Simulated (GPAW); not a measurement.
# Near-edge structure at the Mo L₃ edge of Mo on a W site in WS2 monolayer, part 3 of 3

Aim: near-edge spectra at the defect, next to it and farther off in Mo on a W site in WS2 monolayer.

GPAW 26.7.0; X-ray absorption from dipole matrix elements to empty bands, plane-wave PAW PBE.

So far. Step 7 (Spectrum with XCH, S atom 12): Main maxima below 20 eV (height): 0.2 eV (3.36), 2.5 eV (1.07), 5.2 eV (0.85) and 10.4 eV (1.34). A K edge sees empty p states; the first features are S p mixed into the empty d states of the Mo and W neighbours, and the broad ones above probably into the cations' higher empty bands. Step 7 (Spectrum with XCH, S atom 12): The total-energy difference is 2484.23 eV.

### Step 8. Spectrum with XCH, S atom 18

The holes are 8.4 Å apart. The excited electron is kept in the cell, where it fills the lowest empty states and screens the hole. After the field has converged, empty bands are computed with the density fixed and the dipole matrix elements are summed.

The absorber has 3 W at 2.42 Å (pyramidal; 5.1 Å from the defect atom).

xas.py

```python
import numpy as np
from ase import Atoms
from ase.parallel import parprint, paropen
from gpaw import GPAW, PW, FermiDirac, Mixer, MixerDif, setup_paths
from gpaw.test import gen
setup_paths.insert(0, '.')
gen('S', name='fch1s', xcname='PBE', corehole=(1, 0, 1), write_xml=True)
from gpaw.mpi import world
world.barrier()

atoms = Atoms('MoW6S14',
    cell=[[-6.36, -5.50792157, 0],
     [1.59, -8.26188235, 0],
     [0, 0, 12.74]],
    scaled_positions=[[0, 0, 0.5],
     [0.2855063, 0.1429634, 0.5],
     [0.1429634, 0.5715302, 0.5],
     [0.5715302, 0.2855063, 0.5],
     [0.4284403, 0.7141959, 0.5],
     [0.8573638, 0.4284403, 0.5],
     [0.7141959, 0.8573638, 0.5],
     [0.7618595, 0.047631, 0.6232653],
     [0.047631, 0.1905095, 0.6232653],
     [0.904766, 0.6190628, 0.62333],
     [0.3333333, 0.3333333, 0.6233239],
     [0.1905095, 0.7618595, 0.6232653],
     [0.6190628, 0.4761712, 0.62333],
     [0.4761712, 0.904766, 0.62333],
     [0.7618595, 0.047631, 0.3767347],
     [0.047631, 0.1905095, 0.3767347],
     [0.904766, 0.6190628, 0.37667],
     [0.3333333, 0.3333333, 0.3766761],
     [0.1905095, 0.7618595, 0.3767347],
     [0.6190628, 0.4761712, 0.37667],
     [0.4761712, 0.904766, 0.37667]],
    pbc=True)
atoms.calc = calc = GPAW(legacy_gpaw=True, mode=PW(400), xc='PBE', setups={17: 'fch1s'},
    kpts={'size': (2, 2, 1), 'gamma': True}, occupations=FermiDirac(0.04),
    charge=-1, mixer=Mixer(0.05, 8, 50), maxiter=150,
    convergence={'density': 0.0001}, txt='scf.txt')
energy = atoms.get_potential_energy() + calc.get_reference_energy()
ef = calc.get_fermi_level()
out = dict(energy=energy, fermi=ef, forces=atoms.get_forces().tolist())
parprint(f'all-electron energy {energy:.4f} eV, Fermi level {ef:.4f} eV')
ev = np.array([[calc.get_eigenvalues(k, s) for k in range(len(calc.get_ibz_k_points()))] for s in range(calc.get_number_of_spins())])
out['homo'], out['lumo'], out['counts'] = ev[ev < ef].max(), ev[ev > ef].min(), sorted(set((ev < ef).sum((0, 2)).tolist()))
out['filled'] = (ev[:, 0] < ef).sum(1).tolist()

from ase.units import Ha
from gpaw.xas import dipole_matrix_elements
nb = int(calc.get_number_of_electrons() / 2) + 253
top, nb = nb, nb + 8 + nb // 12
nscf = calc.fixed_density(kpts={'size': (2, 2, 1), 'gamma': True}, nbands=nb,
    convergence={'bands': top, 'eigenstates': 1e-5}, maxiter=60, txt='nscf.txt')
cell = atoms.cell.array
ops = [cell.T @ U.T @ np.linalg.inv(cell.T) for U in nscf.wfs.kd.symmetry.op_scc]
filled = [91]  # bands filled in the ground state, by spin
E = np.arange(-6, 28, 0.1)
fwhm = np.interp(E, [4, 25], [0.9, 3.5])
Y, X, zero, highest = 0, 0, 1e9, 1e9
for spin in range(nscf.get_number_of_spins()):
    wfs = nscf.wfs
    A = dipole_matrix_elements(wfs.setups[17])
    eps = np.zeros((wfs.kd.nibzkpts, nb))
    d = np.zeros((3, A.shape[1], wfs.kd.nibzkpts, nb), complex)
    for kpt in wfs.kpt_u:
        if kpt.s == spin and 17 in kpt.P_ani:
            eps[kpt.k] = kpt.eps_n * Ha
            d[:, :, kpt.k] = (kpt.weight * wfs.nspins / 2) ** 0.5 * np.inner(A, kpt.P_ani[17])
    world.sum(eps)
    world.sum(d)
    T = np.einsum('amkn,bmkn->abkn', d, d.conj()).real
    T = sum(np.einsum('ai,ijkn,bj->abkn', R, T, R) for R in ops) / len(ops)
    empty = np.ones_like(eps, bool) & (np.arange(nb) >= filled[spin])
    zero, highest = min(zero, eps[empty].min()), min(highest, eps[:, top - 1].min())
    lines = [(eps, T, empty)] if spin == 0 else lines + [(eps, T, empty)]
for eps, T, empty in lines:
    f = np.einsum('aakn->akn', T).reshape(3, -1)
    x = eps.ravel() - zero
    w = np.interp(x, E, fwhm) / 2.35482
    g = np.exp(-0.5 * ((E[:, None] - x) / w) ** 2) / (w * (2 * np.pi) ** 0.5)
    Y = Y + (f * empty.ravel()) @ g.T
    X = X + (f * ~empty.ravel()) @ g.T
out.update(E=E.round(2).tolist(), xas=Y.tolist(), xes=X.tolist(), zero=zero, valid=highest - zero, nk=len(eps), nb=nb)
for i in range(0, len(E), 10):
    parprint(f'{E[i]:7.2f}', *(f'{v:10.3e}' for v in Y[:, i]))
import json
with paropen('out.json', 'w') as f:
    json.dump(out, f)
```

On the command line:

```bash
OMP_NUM_THREADS=1 mpirun -n 4 gpaw python xas.py
```

Numbers of over 12 decimals in the logs are rounded to 6 here.

The program printed:

```text
Input parameters:
  charge: -1
  convergence: {density: 0.0001}
  kpts: {gamma: True,
         size: (2, 2, 1)}
  maxiter: 150
  mixer: {backend: pulay,
          beta: 0.05,
          method: separate,
          nmaxold: 8,
          weight: 50}
  mode: {ecut: 400.0,
         name: pw}
  occupations: {fixmagmom: False,
                name: fermi-dirac,
                width: 0.04}
  setups: {17: fch1s}
  xc: PBE

[...]
*p    :     0.281008
*d    :     0.000000
--------------------------------

Diagonalizing with gridspacing h=0.050

state   all-electron     PAW
-------------------------------
3s:      -1.143740    -1.144551
3p:      -0.718992    -0.719674
*d:                   -0.150764
*f:                   -0.016520
-------------------------------
all-electron energy -2892441.8322 eV, Fermi level 2.8496 eV
[...]
26.00  7.183e-07  7.722e-07  1.121e-06
  27.00  3.344e-07  3.747e-07  6.097e-07
[key lines of the parts left out:]
Converged after 25 iterations.
Dipole moment: (9.200145, 26.558537, -0.072132) |e|*Ang
Free energy:   -165.232409
Fermi level: 2.84962
```

Run time: 4.8 min. Hardware: 4 MPI ranks of Arm Neoverse V2, shared host; peak memory 0.92 GiB.

The S K spectrum, S atom 18, excited-electron core hole (neutral cell) (energy from the bottom of the conduction band, which holds the excited electron; intensity scaled to a mean of 1 over the first 20 eV):

```tsv
E (eV)	isotropic	ε ∥ x	ε ∥ z
-2.0	0.00	0.00	0.00
-1.0	0.05	0.06	0.02
0.0	3.03	3.80	1.49
1.0	1.55	1.65	1.35
2.0	1.10	1.06	1.19
3.0	0.70	0.50	1.10
4.0	0.33	0.18	0.61
5.0	0.93	0.42	1.95
6.0	0.65	0.51	0.93
7.0	0.96	0.94	1.00
8.0	1.01	1.12	0.80
9.0	1.17	1.28	0.95
10.0	1.28	1.43	0.99
11.0	1.17	1.17	1.15
12.0	0.92	0.85	1.06
13.0	0.74	0.74	0.73
14.0	0.63	0.65	0.59
15.0	0.75	0.78	0.70
16.0	0.89	0.87	0.95
17.0	0.97	0.89	1.13
18.0	0.98	0.95	1.05
19.0	0.94	0.98	0.86
20.0	0.93	1.03	0.73
21.0	0.97	1.09	0.72
```

Main maxima below 20 eV (height): 0.2 eV (3.41), 2.5 eV (1.19), 5.1 eV (0.94) and 10.2 eV (1.29). A K edge sees empty p states; the first features are S p mixed into the empty d states of the W neighbours, and the broad ones above probably into the cations' higher empty bands.

The total-energy difference is 2484.40 eV. With the free-atom term of -16.94 eV for this edge, the photon energy is 2467.46 eV.

### Step 9. Site by site

```tsv
atom	surroundings	onset shift (eV)	energy of the highest intensity below 20 eV
12	2 W at 2.41 Å and 1 Mo at 2.42 Å (pyramidal; 2.4 Å from the defect atom)	+0.00	0.2
18	3 W at 2.42 Å (pyramidal; 5.1 Å from the defect atom)	+0.17	0.2
```

On one energy scale, from the first site's zero:

```tsv
E (eV)	atom 12	atom 18
-2.0	0.00	0.00
-1.0	0.04	0.01
0.0	2.94	2.31
1.0	1.71	1.86
2.0	1.01	1.17
3.0	0.77	0.93
4.0	0.29	0.26
5.0	0.82	0.87
6.0	0.63	0.71
7.0	0.92	0.88
8.0	1.02	1.00
9.0	1.13	1.15
10.0	1.29	1.26
11.0	1.24	1.21
12.0	0.95	0.95
13.0	0.76	0.77
14.0	0.64	0.63
15.0	0.74	0.72
16.0	0.88	0.88
17.0	0.97	0.96
18.0	1.01	0.99
19.0	0.99	0.95
20.0	0.96	0.93
21.0	0.99	0.96
```

### Step 10. Results

```yaml
absorber_and_edge: Mo L₃, atom 1 of the ground-state input (counted from 1)
surroundings: 6 S at 2.42 Å (trigonal prismatic; the defect atom itself)
highest_intensity_below_20_ev: 0.6 eV above the zero, height 6.38
```

In words: The Mo L₃ edge of atom 1, with 6 S at 2.42 Å (trigonal prismatic; the defect atom itself), has its highest intensity of the first 20 eV at 0.6 eV above the zero, 6.4 times the mean level of the first 20 eV (Gaussian full width 1.78 eV up to 4 eV, rising linearly to 3.5 eV at 25 eV). The S K spectra of the 2 sites differ in shape by up to 5 % r.m.s. after the best shift, and their zeros spread over 0.17 eV. At the Mo L₃ edge of atom 1 polarisation matters most near 1.4 eV, where the curves differ by 1.1 on this scale. Only the L₃ part is meant: spin–orbit coupling of the core level isn't computed and the L₂ copy isn't added. The script folds with a Gaussian, whereas the core hole's own line is a Lorentzian, so the onset is too steep and the first peak too high. Some eV above the zero the states pass the vacuum level, and features normal to the sheet may then be states of the box. In so small a cell the defects form an ordered array, and no site is far from one. The mesh is coarse (0.43 Å⁻¹ between points), so small maxima may be mesh ripples.

[Banner, clock and machine lines of the logs are left out without a mark of their own.]

[Logs are printed without paths, hosts, clocks, repeated set-up lines and the standing remarks that a program may print on its own settings, such as how far it seeks lower states.]

[Hosts, paths, dates, database ids (printed as entryN), source tags and the programs' standing remarks are cut or masked in the printed files.]

[Lists of maxima count a maximum above −3 eV only where it reaches 4 % of the highest in the window and stands out from its surroundings by 2 % of it (1.5 % where it reaches 55 %); shoulders and weaker maxima are passed over, and of the rest the first, up to two pre-edge ones and the few strongest are named.]
